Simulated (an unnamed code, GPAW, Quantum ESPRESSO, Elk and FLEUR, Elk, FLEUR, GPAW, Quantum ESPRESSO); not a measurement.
# Fe: one magnetic problem, 5 codes

Aim: run the same typed orders of Fe in the unnamed code, GPAW, Quantum ESPRESSO, Elk and FLEUR, with one cell, functional, mesh and smearing, and see how far moments and energies hang on the program.

Main program and level: unnamed code, GPAW, Quantum ESPRESSO, Elk and FLEUR; PBE, collinear spins, no spin–orbit coupling, Fermi–Dirac smearing of 0.05 eV.

The database entry behind the starting cell differs from later determinations by our own check (about 0.2 % short), so it need not match the best structure at ambient conditions.

## 1. The structure

Symmetry: Im-3m, No. 229, cubic system. Conventional cell: a = 2.860 Å, b = 2.860 Å, c = 2.860 Å, α = 90.00°, β = 90.00°, γ = 90.00°. Nearest to Fe lie 8 Fe at 2.48 Å.

## 2. Parallel start in the unnamed code

Plane waves with its own PAW files (soft_1), which freeze the core. Its search for a lower state at the end was switched off for all its runs here.

input.yaml

```yaml
crystal:
  lattice:
    - [-1.43024, 1.43024, 1.43024]
    - [1.43024, -1.43024, 1.43024]
    - [1.43024, 1.43024, -1.43024]
  atoms:
    - { symbol: Fe, position: [0.0, 0.0, 0.0], spin: 2.8 }
magnetization:
  spin_polarized: true
kpoints:
  mp_grid: { grid: [16, 16, 16] }
hamiltonian:
  xc: pbe
  pseudopotentials: { kind: paw, paw: { folder: soft_1 } }
scf:
  occupations: { method: fermi_dirac, width: 0.05 }
  lower_state_search: "off"
checkpoint:
  write: ground.run
  compress: false
  write_wavefunctions: false
  write_every: 100000
output:
  write_density: true
  write_potential: true
  elf: true
  volumetric_format: npy
```

Launch:

```
$ dft run input.yaml --threads 4 --pin off --max-ram 8192MiB --backend cpu --events-out ev --progress --plain --runs-dir out
```

Numbers of over 12 decimals in the logs are rounded to 6 here.

The program printed:

```text
Engine: dft, x86_64-unknown-linux-gnu
Pseudopotentials: kind: paw
Pseudopotential: Fe, paw, valence charge 16, recommended cutoff 420 eV (normal), soft_1/Fe.paw
Functional definition: PBE
  parameter kappa = 0.804
  parameter beta = 0.066725
  exchange = pbe_x(kappa = kappa, mu = beta*pi^2/3)
  correlation = pbe_c(beta = beta)
Crystal: 1 atoms, lattice volume = 11.703 Å³
Basis set: ecut = 420 eV, 225 PW (Γ)
Bands: 14, of which v1, the nominal top of the filled ones, is band 8 counted from 1 (7 counted from 0)
Symmetry: 48 space group operations
Space group: Im-3m (ITA 229), of the structure as read, at distance tolerance 2.3e-5 Å
Magnetic group: BNS 229.140 (UNI 1642), of the structure as read, at distance tolerance 2.3e-5 Å
k-points: 145 of 4096
Non-local potential: Fe, projectors of the file, l = 0: 3, l = 1: 2, l = 2: 3, l = 3: 1
PAW form: soft (Blöchl's): semilocal exchange-correlation on the pseudo side does not see the compensation charge
PAW one-centre angular grid: Fe, 590 points (default); XC on 64 Gauss nodes
Initial density: superposition of atomic densities (chi_scale 0.1, normalization cell)
Starting moments: Σ|m| = 2.8 μB on 1 of 1 site
Initial wavefunctions: pseudopotential atomic-orbital guess
Functional: x = pbe(κ = 0.804, μ = 0.219515), c = pbe(β = 0.066725)
iter 1 solved again at ethr=1.45e-3 eV; its pass at ethr=3.10e-3 eV (dr2=2.32e-1 eV) is discarded
SCF iter   1: F=—  HF=-4480.321013 eV  |F-HF|=—  |Δ(HF+E_count)|=         —  Δρ=5.65e-2 (↑5.65e-2 ↓3.10e-2)  dr2=2.34e-1  dr2_m=1.42e-1  M=2.347 μB ∫|m|=2.366 μB  β_m=0.30  ethr=1.45e-3  ⟨swp⟩=1.0  Hψ=25910  notcnv=0
[...]
SCF 1 converged in 13 iterations: F = -4480.483985 eV  dr2 = 4.54e-9
[...]
SCF converged after 13 iterations
Magnetization: 2.2439 μB (9.1219 up, 6.8781 down)
Absolute magnetization: 2.3647 μB (∫|ρ↑−ρ↓|, with the PAW one-centre terms)
Spin contamination: 0.0401 ħ² per cell (⟨S²⟩ above its minimum at these occupations)
Per-site moments (μB) at R_I (Å): [(2.293734, 1.021865)]
Free energy (F): -4480.483985 eV
Harris-Foulkes:  -4480.483985 eV  (|F-HF|=7.46e-10)
Internal energy: -4480.475574 eV  (E = F + TS)
E sigma→0 (E₀):  -4480.479780 eV
Entropy (-TS):   -0.008411 eV (-8.411 meV/atom)
Fermi energy:    17.752111 eV
--- Per-component energies (eV) ---
  E_band       = -223.088371
  E_kinetic    = 329.806824
  E_local      = -2149.490776  (includes V_loc(G=0)·N_el)
  E_nonlocal   = 289.363309
  E_hartree    = 886.994241
  E_xc         = -110.440544
  E_vxc        = -141.854380  (∫ρ·V_xc dr)
  E_paw        = -1381.761963  (= ΣΔE_a)
  E_vpaw       = -324.904774  (= ΣTr[D̂ρ^β])
  E_aug_tail   = -0.001079  (compensation charges beyond the density's cutoff)
  E_ewald      = -2344.945586
  E_smearing   = -0.008411  (= −TS)
  E_closure    = 0.000000  (closes the sum)
  Σ components = -4480.483985   (vs F -4480.483985, Δ=0.00e0)
--- Band table (eV; the first three rows and the last of 290) ---
  k-point 0 ↑: bands = [... 4 lower, 9.3983, 15.4973, 15.4973, 15.4973, 16.6673, 16.6673, 41.8688, 41.8688, ... 2 higher]
  k-point 1 ↑: bands = [... 4 lower, 9.5570, 15.4548, 15.4941, 15.5813, 16.6250, 16.6708, 40.9111, 41.6625, ... 2 higher]
  k-point 2 ↑: bands = [... 4 lower, 10.0212, 15.3351, 15.4683, 15.8252, 16.5346, 16.6820, 38.7034, 40.8966, ... 2 higher]
  k-point 144 ↓: bands = [... 4 lower, 14.9020, 14.9020, 20.0967, 20.0967, 20.0967, 27.6340, 27.6340, 27.6340, ... 2 higher]
```

Elapsed: 2.9 s, on 4 threads of Intel Xeon Platinum 8488C (Sapphire Rapids), shared host; peak memory 0.32 GiB; 6.2 s of CPU time.

Site moment by atom:

```csv
atom,site moment (μB)
Fe1,2.29
```

The run ends ferromagnetic, with a net moment of 2.24 μB a cell.

## 3. Parallel start in GPAW

Plane waves with the program's own PAW setups, which fix its choice of frozen core and projectors.

order1.py

```python
import json
import numpy as np
from ase import Atoms
from ase.parallel import paropen, parprint
from gpaw import GPAW

atoms = Atoms(['Fe'],
    cell=[[-1.43024, 1.43024, 1.43024],
         [1.43024, -1.43024, 1.43024],
         [1.43024, 1.43024, -1.43024]],
    scaled_positions=[[0.0, 0.0, 0.0]],
    pbc=True,
    magmoms=[2.8])
atoms.calc = GPAW(mode={'name': 'pw', 'ecut': 550},
    xc='PBE',
    kpts={'size': (16, 16, 16), 'gamma': True},
    occupations={'name': 'fermi-dirac', 'width': 0.05},
    convergence={'density': 1e-05, 'energy': 1e-05},
    maxiter=200,
    symmetry={'tolerance': 1e-4},
    txt='order1.txt')
e = atoms.get_potential_energy(force_consistent=True)
res = {'free_energy': e, 'energy_sigma0': atoms.get_potential_energy(), 'fermi_energy': atoms.calc.get_fermi_level()}
res['moments'] = atoms.get_magnetic_moments().tolist()
res['total'] = atoms.get_magnetic_moment()
parprint('site moments (muB):', np.round(res['moments'], 3))
parprint(f"total moment: {res['total']:.3f} muB")
parprint(f'free energy: {e:.6f} eV')
atoms.calc.write('order1.gpw')
n = atoms.calc.get_pseudo_density()
up, down = (atoms.calc.get_pseudo_density(spin=i) for i in (0, 1))
np.savez('grids.npz', density=n, spin=up - down)
with paropen('results.json', 'w') as f:
    json.dump(res, f)
```

Launch:

```
$ OMP_NUM_THREADS=1 mpirun -n 4 gpaw python order1.py > order1.log
```

The program printed:

```text
site moments (muB): [2.28]
total moment: 2.241 muB
free energy: -9.025879 eV

--- order1.txt ---
Input parameters:
  mode=PW(ecut=550),
  convergence={'density': 1e-05, 'energy': 1e-05},
  kpts=MonkhorstPack(size=(16, 16, 16), gamma=True),
  maxiter=200,
  occupations=Occupations(name='fermi-dirac', width=0.05),
  symmetry=Symmetry(tolerance=0.0001),
  xc=XC(name='PBE')

Diagonalizing LCAO Hamiltonian
Converting LCAO to pw mode

       Fe

Atoms  # Å, Bohr magnetons
|   | symbol |        x |        y |        z |    initial magnetic moments |
|---|--------|----------|----------|----------|-----------------------------|
| 0 |     Fe | 0.000000 | 0.000000 | 0.000000 | ( 0.0000,  0.0000,  2.8000) |

Number of symmetries: 48

BZ-sampling:
  Number of BZ points: 4096
  Number of IBZ points: 145

  Monkhorst-Pack size: [16, 16, 16]
  Monkhorst-Pack shift: [0.03125, 0.03125, 0.03125]

Plane wave coefficients: 370
Cutoff: 550.0 eV

Spin-components: 2 (collinear spins)
Bands:           9
Projectors:      6
Spin-degeneracy: 1
Datatype:        complex128

Parallelization:
  kpt:    4
  domain: 1
  band:   1

Density:
  Valence electrons: 8.0
  Components: 2
  Grid points: [14 14 14]
  Charge: 0.0  # |e|

Potential:
  Grid points: [14 14 14]

[... setups left out ...]
Reference energy: -34619.454600  # eV

convergence criteria:
- Maximum integral of absolute [dens]ity change: 1e-05 electrons / valence electron
- Maximum [total energy] change in last 3 cyles: 1e-05 eV / valence electron
- Maximum integral of absolute [eigenst]ate change: 4e-08 eV^2 / valence electron
maximum number of iterations: 200

SCF iterations
[...]
|iter:   7|   -9.021666 | -4.49 | -2.52 |  +2.2456|
|iter:   8|   -9.021625 | -5.74 | -3.11 |  +2.2389|
|iter:   9|   -9.021637c| -5.77 | -3.25 |  +2.2397|
|iter:  10|   -9.021642c| -7.27 | -3.84 |  +2.2406|
|iter:  11|   -9.021643c| -8.18c| -4.50 |  +2.2408|
|iter:  12|   -9.021643c| -9.03c| -5.67c|  +2.2408|

Converged in 12 steps
Energy contributions relative to reference atoms: (reference = -34619.454600)

Energy contributions:
  Kinetic:           6.895286
  Coulomb:          -5.838088
  Zero:              0.068099
  External:          0.000000
  Xc:              -10.142703
  Entropy:          -0.008473
  Spinorbit:         0.000000
  ----------------------------
  Free energy:      -9.025879
  Extrapolated:     -9.021643

dipole moment: (-3.503193, -3.503193, -3.503193)  # |e|*Ang

Total magnetic moment: (0.000000, 0.000000, 2.240775)

Local magnetic moments
|        x |        y |        z |
|----------|----------|----------|
| 0.000000 | 0.000000 | 2.279945 |  # Fe   0

Fermi level: 9.705
Eigenvalues  # (at kpt = [0.000, 0.000, 0.000])
| band index |      eig [eV] | occ [0-1] |      eig [eV] | occ [0-1] |
|------------|---------------|-----------|---------------|-----------|
|          0 |         1.330 |     1.000 |         1.480 |     1.000 |
|          1 |         7.453 |     1.000 |         9.426 |     0.996 |
|          2 |         7.453 |     1.000 |         9.426 |     0.996 |
|          3 |         7.453 |     1.000 |         9.426 |     0.996 |
|          4 |         8.615 |     1.000 |        11.419 |     0.000 |
|          5 |         8.615 |     1.000 |        11.419 |     0.000 |
|          6 |        35.375 |     0.000 |        39.328 |     0.000 |
|          7 |        39.132 |     0.000 |        39.328 |     0.000 |
|          8 |        39.132 |     0.000 |        41.858 |     0.000 |

No gap
No difference between direct/indirect transitions
```

Spin moment in the augmentation sphere by atom:

```csv
atom,spin moment in the augmentation sphere (μB)
Fe1,2.28
```

The run ends ferromagnetic, with a net moment of 2.24 μB a cell, -0.003 μB from the unnamed code.

## 4. Quantum ESPRESSO: the parallel start

Plane waves with published pseudopotentials, named in the input.

pw.in

```
&CONTROL
  calculation = 'scf'
  prefix = 'pwscf'
  outdir = './tmp'
  pseudo_dir = './pseudo'
  disk_io = 'nowf'
/
&SYSTEM
  ibrav = 0
  celldm(1) = 8
  nat = 1
  ntyp = 1
  ecutwfc = 40
  ecutrho = 280
  nbnd = 15
  occupations = 'smearing'
  smearing = 'fd'
  degauss = 0.00367493
  nspin = 2
  starting_magnetization(1) = 0.175
/
&ELECTRONS
  conv_thr = 2d-09
  electron_maxstep = 150
  mixing_beta = 0.3
/
ATOMIC_SPECIES
Fe     55.8450 fe_pbe_v1.5.uspp.F.UPF
CELL_PARAMETERS alat
  -0.3378452365606    0.3378452365606    0.3378452365606
   0.3378452365606   -0.3378452365606    0.3378452365606
   0.3378452365606    0.3378452365606   -0.3378452365606
ATOMIC_POSITIONS crystal
Fe      0.0000000000    0.0000000000    0.0000000000
K_POINTS automatic
16 16 16 0 0 0
```

Launch:

```
$ OMP_NUM_THREADS=1 mpirun -n 4 pw.x -nk 4 -in pw.in > pw.out
```

The program printed:

```text
Program PWSCF v.7.5 starts
     [... lines left out ...]
     number of atoms/cell      =            1
     [... lines left out ...]
     number of electrons       =        16.00
     number of Kohn-Sham states=           15
     kinetic-energy cutoff     =      40.0000  Ry
     charge density cutoff     =     280.0000  Ry
     scf convergence threshold =      2.0E-09
     [... lines left out ...]
     48 Sym. Ops., with inversion, found
     [... lines left out ...]
     number of k points=   145  Fermi-Dirac smearing, width (Ry)=  0.0037
     [... lines left out ...]
     iteration # 11     ecut=    40.00 Ry     beta= 0.30
     [... lines left out ...]
     Magnetic moment per site  (integrated on atomic sphere of radius R)
     atom   1 (R=0.241)  charge= 14.4114  magn=  2.3417
     [... lines left out ...]
     the Fermi energy is    17.5180 ev
!    total energy              =    -250.34671095 Ry
     estimated scf accuracy    <          4.4E-10 Ry
     smearing contrib. (-TS)   =      -0.00058362 Ry
     [... lines left out ...]
     total magnetization       =     2.29 Bohr mag/cell
     absolute magnetization    =     2.42 Bohr mag/cell
     convergence has been achieved in  11 iterations
   JOB DONE.
```

Spin moment in the atom's sphere by atom:

```csv
atom,spin moment in the atom's sphere (μB)
Fe1,2.34
```

The run ends ferromagnetic, with a net moment of 2.29 μB a cell, +0.042 μB from the unnamed code.

## 5. Parallel start in Elk

An all-electron run has no pseudopotential and relaxes the core; its errors come from the basis and the angular cutoffs instead.

elk.in

```
tasks
  0
  33
  73

xctype
  20

rgkmax
  7.0

nempty
  12

swidth
  0.001837

reducebf
  0.5

epsengy
  1e-05

maxscl
  100

lmaxi
  3

spinpol
  .true.

sppath
  './'

avec
  -2.70276189248 2.70276189248 2.70276189248
  2.70276189248 -2.70276189248 2.70276189248
  2.70276189248 2.70276189248 -2.70276189248

atoms
  1
  'Fe.in'
  1
  0.0000000000 0.0000000000 0.0000000000   0.000000 0.000000 -0.140000

ngridk
  16 16 16

plot3d
  0 0 0
  1 0 0
  0 1 0
  0 0 1
  13 13 13
```

Launch:

```
$ OMP_NUM_THREADS=2 elk
```

The program printed:

```text
┌─────────────────────────┐
│ Elk code version 11.2.3 │
└─────────────────────────┘

All units are atomic (Hartree, Bohr, etc.)

┌─────────────────────────────────────────────────┐
│ Ground-state run starting from atomic densities │
└─────────────────────────────────────────────────┘

Lattice vectors :
  -2.702761892       2.702761892       2.702761892
   2.702761892      -2.702761892       2.702761892
   2.702761892       2.702761892      -2.702761892

Species : 1 (Fe)
 muffin-tin radius :    2.315660459
 atomic positions (lattice), magnetic fields (Cartesian) :
  1 :   0.00000000  0.00000000  0.00000000    0.00000000  0.00000000 -0.14000000

Total number of atoms per unit cell :    1
Total muffin-tin volume :    52.01316115
 ratio of muffin-tin to unit cell volume :   0.6586123907

Spin treatment :
 spin-polarised
 global magnetic field (Cartesian) :    0.000000000       0.000000000       0.000000000
 collinear magnetisation in z-direction

Number of Bravais lattice symmetries :   48
Number of crystal symmetries         :   48
Crystal has inversion symmetry
Real symmetric eigensolver will be used

k-point grid :     16    16    16
k-point offset :    0.000000000       0.000000000       0.000000000
k-point set is reduced with full crystal symmetry group
Total number of k-points :      145

Muffin-tin radius times maximum |G+k| :    7.000000000
 using average radius
Maximum |G+k| for APW functions       :    3.022895681
Maximum (1/2)|G+k|²                   :    4.568949148
Maximum |G| for potential and density :    12.00000000
Constant for pseudocharge density :    7
 order of it for each species :   14
 order of it for pair densities of each species (exact exchange by exxq0 0: 14) :   10
Radial integration step length :    1

[...]
┌──────────────────────────────┐
│ Self-consistent loop started │
└──────────────────────────────┘

[... earlier loops left out ...]

┌──────────────────┐
│ Loop number : 18 │
└──────────────────┘

Energies :
 Fermi                       :     0.309619
 sum of occupied eigenvalues :     -736.45155792542
 electron kinetic            :      1290.0473169774
 core electron kinetic       :      1149.7547295121
 Coulomb                     :     -2506.9030309171
 Coulomb potential           :     -1953.8811720991
 nuclear-nuclear             :     -227.55628411202
 electron-nuclear            :     -2613.9513292785
 Hartree                     :      334.60458247343
 Madelung                    :     -1529.9624448676
 xc potential                :     -72.504593461631
 xc effective B-field        :    -0.113109
 external B-field            :      0.000000
 exchange                    :     -54.735805753858
 correlation                 :     -1.207975
 electron entropic           :    -0.30963255015023E-03
 total energy                :     -1272.7998039318
 (external B-field energy excluded from total)

Density of states at Fermi energy :    27.71536078
 (states/Hartree/unit cell)

Estimated indirect band gap :   0.5179721276E-03
 from k-point 19 to k-point 37
Estimated direct band gap   :   0.5316801324E-02
 at k-point 144

Charges :
 core                        :    10.00000000
 valence                     :    16.00000000
 interstitial                :    1.059264735
 muffin-tins (core leakage)
  species : 1 (Fe)
   atom 1                    :    24.94073527     ( -0.2237494119E-06)
 total in muffin-tins        :    24.94073527
 total calculated charge     :    26.00010461
 total charge                :    26.00000000
 error                       :   0.1046078986E-03

Moments :
 interstitial                :  -0.4491810260E-01
 muffin-tins
  species : 1 (Fe)
   atom 1                    :    2.292147123
 total in muffin-tins        :    2.292147123
 total moment                :    2.247229020

┌──────────────────────────────┐
│ Self-consistent loop stopped │
└──────────────────────────────┘

Wrote STATE.OUT
```

Spin moment in the muffin-tin sphere by atom:

```csv
atom,spin moment in the muffin-tin sphere (μB)
Fe1,2.29
```

The run ends ferromagnetic, with a net moment of 2.25 μB a cell, +0.003 μB from the unnamed code.

[end of part 1 of 2]

[Logs and program files are shortened in this print: banners, set-up blocks, solver, clock and traceback lines can be left out without a mark of their own.]

[Logs are printed without paths, hosts, clocks, repeated set-up lines and the standing remarks that a program may print on its own settings, such as how far it seeks lower states.]

[Hosts, paths, dates, database ids (printed as entryN), source tags and the programs' standing remarks are cut or masked in the printed files.]

[Where a cell is said to come from a database of computed structures, the database is the Materials Project.]
